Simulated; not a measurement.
# Simulated STM of Cu(110)-(3x1)-In surface alloy, part 2 of 2

What would an STM show on Cu(110)-(3x1)-In surface alloy at several biases?

Plane-wave DFT, PBEsol, built-in PAW (the session's first sound run).

So far, work function, upper face (eV): step 2 (relaxation) 4.25.

## (3) Band densities for the images (continued)

Local density of states 4 A over the top atom against energy, zero at the Fermi level; values in e/(Å³ eV):

| energy (eV) | mean over the cell | over In (atom 15) | over Cu (atom 13) |
| --- | --- | --- | --- |
| -1.90 | 4.5e-6 | 6.7e-6 | 4.7e-6 |
| -1.70 | 5.2e-6 | 1.1e-5 | 3.6e-6 |
| -1.50 | 1.8e-5 | 3.8e-5 | 1.2e-5 |
| -1.30 | 1.3e-5 | 2.9e-5 | 8.7e-6 |
| -1.10 | 1.0e-5 | 1.6e-5 | 9.5e-6 |
| -0.90 | 9.4e-6 | 1.4e-5 | 1.0e-5 |
| -0.70 | 6.4e-6 | 9.0e-6 | 6.8e-6 |
| -0.50 | 1.1e-5 | 2.4e-5 | 7.4e-6 |
| -0.30 | 1.1e-5 | 3.0e-5 | 5.8e-6 |
| -0.10 | 2.0e-5 | 5.1e-5 | 1.1e-5 |
| -0.05 | 3.4e-5 | 8.5e-5 | 1.7e-5 |
| 0.05 | 1.3e-5 | 3.4e-5 | 7.2e-6 |
| 0.10 | 4.5e-5 | 1.1e-4 | 2.7e-5 |
| 0.30 | 1.2e-4 | 2.5e-4 | 7.4e-5 |
| 0.50 | 7.4e-5 | 1.6e-4 | 5.0e-5 |
| 0.70 | 5.2e-5 | 1.2e-4 | 4.1e-5 |
| 0.90 | 2.7e-5 | 4.0e-5 | 2.9e-5 |
| 1.10 | 3.7e-5 | 5.0e-5 | 4.1e-5 |
| 1.30 | 6.4e-5 | 7.6e-5 | 8.2e-5 |
| 1.50 | 5.4e-5 | 6.0e-5 | 6.0e-5 |
| 1.70 | 8.8e-5 | 1.5e-4 | 7.6e-5 |
| 1.90 | 7.7e-5 | 1.9e-4 | 3.9e-5 |

States from 0 to 0.5 eV. Planar mean of the window's density against height over the top atom:

| height over the top atom (Å) | planar mean of the window's density (e/Å³) |
| --- | --- |
| 1.50 | 0.00494 |
| 1.75 | 0.00328 |
| 2.00 | 0.00210 |
| 2.25 | 0.00131 |
| 2.50 | 8.1e-4 |
| 2.75 | 4.9e-4 |
| 3.00 | 3.0e-4 |
| 3.25 | 1.8e-4 |
| 3.50 | 1.1e-4 |
| 3.75 | 6.4e-5 |
| 4.00 | 3.8e-5 |
| 4.25 | 2.3e-5 |
| 4.50 | 1.3e-5 |
| 4.75 | 7.9e-6 |
| 5.00 | 4.6e-6 |
| 5.25 | 2.7e-6 |
| 5.50 | 1.6e-6 |
| 5.75 | 9.3e-7 |
| 6.00 | 5.4e-7 |
| 6.25 | 3.2e-7 |
| 6.50 | 1.9e-7 |
| 6.75 | 1.1e-7 |
| 7.00 | 6.1e-8 |

Projected DOS per atom over height of the atomic layer and energy from the Fermi level. Layers: Cu3 Cu3 Cu3 Cu3 InCu2 from below.

Ten even steps from '0' (0.05 states/eV) to '9' (6.08 states/eV), each cell a mean:
```
00000
00000
00000
00000
00000
00000
00000
00000
00000
00000
00000
00000
00000
95422
95556
64445
56654
34453
24353
13341
02331
01210
```
Columns: height of the atomic layer (Å) from 8.5 to 13.5; rows upwards: energy from the Fermi level (eV) from -4.97 to 3.92.

Band density in the cb plane at fractional x = 0.000, with atoms of Cu and In within 0.2 Å of it.

Values in units of 1e-2 Å⁻³, 11 rows by 16 columns, each cell a mean:
```
0.0 0.1 0.4 0.4 0.1 0.9 0.1 0.5 0.4 0.1 0.0 0.0 0.0 0.0 0.0 0.0
0.0 0.1 0.2 0.1 0.1 0.1 0.1 0.1 0.2 0.1 0.0 0.0 0.0 0.0 0.0 0.0
0.0 0.1 0.2 0.1 0.1 0.2 0.1 0.1 0.2 0.3 0.1 0.0 0.0 0.0 0.0 0.0
0.0 0.1 0.5 0.5 0.1 1.9 0.1 0.1 0.2 0.4 0.1 0.0 0.0 0.0 0.0 0.0
0.0 0.1 0.2 0.1 0.1 0.3 0.1 0.1 0.2 0.4 0.1 0.0 0.0 0.0 0.0 0.0
0.0 0.1 0.2 0.1 0.1 0.1 0.1 0.1 0.2 0.1 0.0 0.0 0.0 0.0 0.0 0.0
0.0 0.1 0.4 0.4 0.1 0.8 0.1 0.4 0.3 0.1 0.0 0.0 0.0 0.0 0.0 0.0
0.0 0.1 0.7 0.7 0.2 1.9 0.1 1.2 0.7 0.1 0.0 0.0 0.0 0.0 0.0 0.0
0.0 0.1 0.2 0.1 0.1 0.1 0.0 0.2 0.1 0.0 0.0 0.0 0.0 0.0 0.0 0.0
0.0 0.1 0.2 0.1 0.1 0.1 0.0 0.2 0.1 0.0 0.0 0.0 0.0 0.0 0.0 0.0
0.0 0.1 0.7 0.7 0.2 1.8 0.1 1.2 0.7 0.0 0.0 0.0 0.0 0.0 0.0 0.0
```
Columns run along c (16.0 Å, from fractional 0.25 to 0.96 of the cell), rows up along b (7.7 Å). Atoms in or near the plane, at fractional coordinates: Cu at (0.38, 0.00), Cu at (0.38, 0.33), Cu at (0.38, 0.67), Cu at (0.49, 0.00), Cu at (0.49, 0.33), Cu at (0.49, 0.67), Cu at (0.59, 0.01), Cu at (0.59, 0.33), In at (0.61, 0.67).

Band density in the cb plane at fractional x = 0.000, with atoms of Cu and In within 0.2 Å of it.

Ten steps, logarithmic in the rise over the least value, from '0' (0.00 Å⁻³) to '9' (0.29 Å⁻³), each cell a mean:
```
00012347852125885212587432100000000000000000
00012334432223443222344322100000000000000000
00011233322222222222233332110000000000000000
00001223322222222222233333210000000000000000
00001223322122333222223343321000000000000000
00001225631113664222223334321000000000000000
00001127851114995222123234321000000000000000
00001226741113784222123334321000000000000000
00001223432112443222223344321000000000000000
00001223322122232222233443211000000000000000
00001223322222222222233332210000000000000000
00011233322222332222233322100000000000000000
00012345642124664212465332100000000000000000
00012358972135996212698532100000000000000000
00012347852125885223697432100000000000000000
00012334432223443223454332100000000000000000
00012233322222332222333321100000000000000000
00012233322222222222333321100000000000000000
00012333322222332223343322100000000000000000
00012335642124664223576432100000000000000000
00012348972135996312698532100000000000000000
```
Columns run along c (16.0 Å, from fractional 0.25 to 0.96 of the cell), rows up along b (7.7 Å). Atoms in or near the plane, at fractional coordinates: Cu at (0.38, 0.00), Cu at (0.38, 0.33), Cu at (0.38, 0.67), Cu at (0.49, 0.00), Cu at (0.49, 0.33), Cu at (0.49, 0.67), Cu at (0.59, 0.01), Cu at (0.59, 0.33), In at (0.61, 0.67).

Band density in the cb plane at fractional x = 0.000, with atoms of Cu and In within 0.2 Å of it.

Ten steps, logarithmic in the rise over the least value, from '0' (0.00 Å⁻³) to '9' (0.64 Å⁻³), each cell a mean:
```
00012347862125885212587432100000000000000000
00011234431123443211244322100000000000000000
00001223221112222222223322100000000000000000
00001122222112222222233332210000000000000000
00001123321112332222223333210000000000000000
00001125641113664222112233311000000000000000
00001127961114895221122223321000000000000000
00001126851113784221113223321000000000000000
00001124431112443222222333210000000000000000
00001123222112222222223333210000000000000000
00001222222112222222223332110000000000000000
00001233321122332212233322100000000000000000
00012346741124664212365332100000000000000000
00012358973136996312698532100000000000000000
00012347862125885212697532100000000000000000
00012334532123443222454332100000000000000000
00011233322122222222333321100000000000000000
00011233222122222222333321100000000000000000
00012233322122332222343322100000000000000000
00012335742124674212576432100000000000000000
00012358973136996313698532100000000000000000
```
Columns run along c (16.0 Å, from fractional 0.25 to 0.96 of the cell), rows up along b (7.7 Å). Atoms in or near the plane, at fractional coordinates: Cu at (0.38, 0.00), Cu at (0.38, 0.33), Cu at (0.38, 0.67), Cu at (0.49, 0.00), Cu at (0.49, 0.33), Cu at (0.49, 0.67), Cu at (0.59, 0.01), Cu at (0.59, 0.33), In at (0.61, 0.67).

By hand: a state at energy E under a flat barrier decays with κ = 0.512 √(barrier in eV) Å⁻¹. For the window at +0.1 V the mean barrier is 4.22 − (+0.05) = 4.17 eV, so κ = 1.05 Å⁻¹ for states at the zone centre; the fit gives 1.21 Å⁻¹. It is larger, as for states with momentum along the surface, which decay faster.

Over the biases and setpoints the corrugation runs from 0.62 to 1.4 Å.

## (4) The same run with other settings

A run with a changed input: it repeats the earlier run that gave the images with kpoints.mp_grid.grid from [16, 8, 1] to [4, 2, 1]; its output block differs too.

Contents of input.yaml:

```yaml
crystal:
  lattice:
    - [3.61, 0.0, 0.0]
    - [0.0, 7.6579664403, 0.0]
    - [0.0, 0.0, 22.5653109602]
  atoms:
    - { symbol: Cu, position: [0.0, 1.7e-09, 0.3766843725] }
    - { symbol: Cu, position: [0.0, 0.3333333317, 0.3766843725] }
    - { symbol: Cu, position: [0.0, 0.6666666667, 0.3766843725] }
    - { symbol: Cu, position: [0.5, 0.1666666667, 0.4332458683] }
    - { symbol: Cu, position: [0.5, 0.5000000017, 0.4332458683] }
    - { symbol: Cu, position: [0.5, 0.8333333317, 0.4332458683] }
    - { symbol: Cu, position: [0.0, 0.0008772374, 0.4859348538] }
    - { symbol: Cu, position: [0.0, 0.3324560959, 0.4859348538] }
    - { symbol: Cu, position: [0.0, 0.6666666667, 0.4867011038] }
    - { symbol: Cu, position: [0.5, 0.1666666667, 0.5436617862] }
    - { symbol: Cu, position: [0.5, 0.4950851691, 0.5432969338] }
    - { symbol: Cu, position: [0.5, 0.8382481642, 0.5432969338] }
    - { symbol: Cu, position: [0.0, 0.0064930181, 0.5937561282] }
    - { symbol: Cu, position: [0.0, 0.3268403152, 0.5937561282] }
    - { symbol: In, position: [0.0, 0.6666666667, 0.6114928975] }
kpoints:
  mp_grid: { grid: [4, 2, 1] }
hamiltonian:
  xc: pbesol
scf:
  occupations: { method: fermi_dirac, width: 0.05 }
  convergence: { dr2_threshold: 1.0e-09 }
  n_extra_bands: 30
efield:
  axis: 3
  dipole_correction: true
  ramp_position: 0.97
  ramp_width: 0.06
output:
  band_densities: [{ e_range: [-0.5, 0] }, { e_range: [0, 0.5] }]
  write_potential: true
  write_density: true
  volumetric_format: npy
```

Launch:

```bash
$ dft run input.yaml --threads 4 --pin off --max-ram 6144MiB --backend cpu --events-out ev --progress --plain --runs-dir out
```

Wall time 24 s (4 threads of Arm Neoverse V2, shared host); peak memory 2 GiB; 88 s of CPU time.

| quantity | this run | earlier run | difference |
| --- | --- | --- | --- |
| work function, upper face (eV) | 4.166 | 4.218 | -0.052 |
| work function, lower face (eV) | 4.255 | 4.320 | -0.065 |
| dipole along the normal (e·Å) | 0.01365 | 0.01567 | -0.0020 |
| decay constant at -0.5 V (Å⁻¹) | 1.262 | 1.179 | 0.083 |
| corrugation at -0.5 V, setpoint from 2.5 Å (Å) | 0.9386 | 1.157 | -0.22 |
| decay constant at +0.5 V (Å⁻¹) | 1.043 | 1.042 | 8.1e-4 |

What moves beyond 0.01 in its unit (for the dipole 0.5 % and 5e-5 e·Å, for corrugations under 0.1 Å a tenth of their size): dipole along the normal (-0.00203 e·Å), corrugation at -0.5 V, setpoint from 2.5 Å (-0.218 Å), decay constant at -0.5 V (+0.0829 Å⁻¹), work function, lower face (-0.0651 eV) and work function, upper face (-0.0519 eV).

The change shows in the results, which are not taken further.

## (5) A changed input

An input spoilt on purpose, to show how the run answers: it repeats the earlier run that gave the images with scf.n_extra_bands from 30 to 0 and scf.occupations from method: fermi_dirac, width: 0.05 to method: fermi_dirac, width: 0.3, and scf.max_iter set to 60; its output block differs too.

input.yaml: that of step 4 with these lines changed.

```diff
@@ -22,3 +22,3 @@
 kpoints:
-  mp_grid: { grid: [4, 2, 1] }
+  mp_grid: { grid: [16, 8, 1] }
 hamiltonian:
@@ -26,5 +26,6 @@
 scf:
-  occupations: { method: fermi_dirac, width: 0.05 }
+  occupations: { method: fermi_dirac, width: 0.3 }
   convergence: { dr2_threshold: 1.0e-09 }
-  n_extra_bands: 30
+  n_extra_bands: 0
+  max_iter: 60
 efield:
```

The job ended after 0.09 s (4 threads; peak memory 0.087 GiB).

The program refused the input before any cycle.

The program's message: “Error: inconsistent input (scf.n_extra_bands, scf.occupations.method): n_bands = 140 leaves no empty band above the 140 bands per channel that the deck's 279 electrons occupy, and the occupations sear …”

The fault put into the input: too few bands.

## (6) Summary of results

| Item | Value |
| --- | --- |
| work function | 4.22 eV |
| filled states, sample bias -0.1 V, setpoint the mean density at 4 Å | corrugation 1.3 Å, highest over In |
| filled states, sample bias -0.5 V, setpoint the mean density at 2.5 Å | corrugation 1.2 Å, highest over In |
| filled states, sample bias -0.5 V, setpoint the mean density at 4 Å | corrugation 0.97 Å, highest over In |
| filled states, sample bias -1 V, setpoint the mean density at 2.5 Å | corrugation 0.85 Å, highest over In |
| filled states, sample bias -1 V, setpoint the mean density at 4 Å | corrugation 0.62 Å, highest over In |
| empty states, sample bias +0.1 V, setpoint the mean density at 2.5 Å | corrugation 1.2 Å, highest over In |
| empty states, sample bias +0.1 V, setpoint the mean density at 4 Å | corrugation 1.1 Å, highest over In |
| empty states, sample bias +0.5 V, setpoint the mean density at 2.5 Å | corrugation 1.4 Å, highest over In |
| empty states, sample bias +0.5 V, setpoint the mean density at 4 Å | corrugation 0.94 Å, highest over In |
| empty states, sample bias +1 V, setpoint the mean density at 2.5 Å | corrugation 1.3 Å, highest over In |
| empty states, sample bias +1 V, setpoint the mean density at 4 Å | corrugation 0.86 Å, highest over In |

What this shows: The bright spots lie over In in the filled states and over In in the empty states, with corrugations from 0.62 to 1.4 Å. Between 3 and 5 Å the density falls as exp(−2κz) with κ from 1.04 to 1.21 Å⁻¹, so the current drops by a factor of 8.0 to 11 per ångström. Windows of 0.1 eV or less hold few states of the mesh, so their images are sensitive to sampling. The Tersoff-Hamann model takes an s-wave tip and leaves out forces between tip and sample. Images nearer than 3 Å are at the edge of what it can describe. The in-plane cell was held at the value typed in, not relaxed. Spin-orbit coupling is left out, which matters for the bands of elements this heavy.

[Logs are printed without paths, hosts, clocks, repeated set-up lines and the standing remarks that a program may print on its own settings, such as how far it seeks lower states.]

[Hosts, paths, dates, database ids (printed as entryN), source tags and the programs' standing remarks are cut or masked in the printed files.]
